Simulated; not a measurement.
Records of electronic-structure calculations.

**(YN)2(CdO)2 [001] superlattice, started as rocksalt type: phonons and vibrational spectra**

Symmetry: P4/nmm, No. 129, tetragonal system. Conventional cell: a = 3.443 Å, b = 3.443 Å, c = 9.187 Å, α = 90.00°, β = 90.00°, γ = 90.00°. Nearest to Cd lie 5 O at 2.24 to 2.44 Å and 1 N at 2.30 Å. N has 1 Cd at 2.30 Å and 5 Y at 2.37 to 2.44 Å nearest. Nearest to O lie 5 Cd at 2.24 to 2.44 Å and 1 Y at 2.28 Å. Nearest to Y lie 1 O at 2.28 Å and 5 N at 2.37 to 2.44 Å. Farther neighbours and most contacts between anions are not listed.

- method: DFT PBEsol, scalar-relativistic, plane waves, PAW
- program: unnamed code
- settings of one run: cutoff 420 eV, 8×8×4 k-mesh, fixed occupations
- cost: 1 run, 6.3 min in all on 8 threads of AMD EPYC 9R45, shared host (the runs of this entry)
- notes: The structure was built from a prototype and need not be the compound’s stable phase. The program’s warnings: field response mesh resolution. With the field response the log warns that the k mesh is coarse for the force constants too, so the frequencies may not be converged. In this run the field response is not settled by the k meshes in reach, so its dielectric tensor, Born charges and longitudinal modes are rough. The program warns that the Raman tensors are not converged in the k mesh, so the intensities are rough. The starting cell was built on a prototype and not taken from a measurement, so the phase need not exist. With the macroscopic field of the longitudinal modes the top of the zone-centre spectrum lies at 578 cm⁻¹, against 538 cm⁻¹ without it. These are harmonic frequencies at zero temperature: anharmonic shifts, linewidths and thermal expansion are left out.
- space group (within 0.01 Å): P4/nmm
- volume per atom: 13.6 Å³
- gap on the k-mesh: 0.711 eV
- highest optical mode at the zone centre (no LO-TO term): 538 cm⁻¹
- top of the zone-centre spectrum with the field: 578 cm⁻¹
- lowest optical zone-centre mode: 86.5 cm⁻¹
- mean high-frequency dielectric constant: 7.70
- mean static dielectric constant: 38.7
- largest Born charge (third of the trace): 3.96 e
- imaginary modes at Γ (the only wavevector solved): none

The structure is stable against zone-centre distortions, since no mode there is imaginary; runs at other wavevectors are not part of this account. Without the field, the optical modes at Γ span 87 to 538 cm⁻¹.

[Hosts, paths, dates, database ids (printed as entryN), source tags and the programs' standing remarks are cut or masked in the printed files.]
